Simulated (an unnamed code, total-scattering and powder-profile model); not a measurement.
# Cell from a noisy scan: Ba3V

Simulated profile: kinematic lines, pseudo-Voigt shape with a Gaussian part from the instrument and a Lorentzian part 0.9λ/(D cos θ) + 4ε tan θ from the sample; no absorption or asymmetry.

Set-up: Cu Kα1+Kα2 X-rays, λ = 1.5406 Å (Kα1); 5° to 60° in steps of 0.01°; instrument width H² = U tan²θ + V tan θ + W with U = 0.00605, V = -0.00684, W = 0.0033 deg²; strongest peak 30000 counts, Poisson noise, background 5 % of it at low angle. The phase is pure Ba3V. A made-up structure: cell and coordinates come from a PBEsol relaxation of a made-up starting structure. Peaks picked from the smoothed scan:

```
2θ (°)  height  FWHM (°)
12.888     0.5     0.144
19.706    16.2     0.127
22.417     4.3     0.141
25.938    22.8     0.154
30.011   100.0     0.180
34.546     3.2     0.192
37.758     2.1     0.219
39.351     1.0     0.180
40.019    10.1     0.207
42.269     1.7     0.228
45.743    11.7     0.231
46.337     2.4     0.154
47.559     0.9     0.215
50.253     1.6     0.266
53.199    10.2     0.283
55.659    17.0     0.289
```

Picked widths are read at half the prominence, so those of peaks with close neighbours or at the end of the range are artefacts. Each line has a Kα2 partner, which isn't picked apart here.

Q: What cell do the peaks give, and how far can it be trusted?

On hexagonal axes (1/d² = 4(h² + hk + k²)/(3a²) + l²/c²) the peaks free of neighbours at other d are 19.706° = 101, 22.417° = 110, 25.938° = 200, 34.546° = 210, 40.019° = 202, 42.269° = 301, 45.743° = 220, 46.337° = 212. Least squares on the picked positions gives a = 7.9269 Å, c = 5.9651 Å, r.m.s. 0.0046° in 2θ. The other picked peaks are weak, overlap or lie at the end of the range, and are left out of the fit. Where Kα1 and Kα2 aren't resolved the maximum lies above the Kα1 position, which biases the cell low.

The simulation used a = 7.9286 Å, c = 5.9655 Å in P6_3/mmc, with crystallites of 200 nm and microstrain 0.001; 23 lines above 0.2 % of the strongest lie in the range and 16 maxima were picked. The fitted edges miss the true ones by up to 0.0017 Å.

In the true structure no condition holds for general hkl: the lattice is primitive. Further conditions: hhl: l=2n (conditions on zones mark glide planes, those on rows screw axes). Absences alone leave P31c, P-31c, P6_3mc, P-62c and P6_3/mmc; intensities must choose among them.

Measured cost: 61 s on 4 threads of Arm Neoverse V2, shared host (unnamed code, cell relaxation, PBEsol, spin-polarised, Ba3V, 8 atoms, k-mesh 4×4×5, cutoff 420 eV).

[Logs are printed without paths, hosts, clocks, repeated set-up lines and the standing remarks that a program may print on its own settings, such as how far it seeks lower states.]

[A formula made up here can match a known compound.]
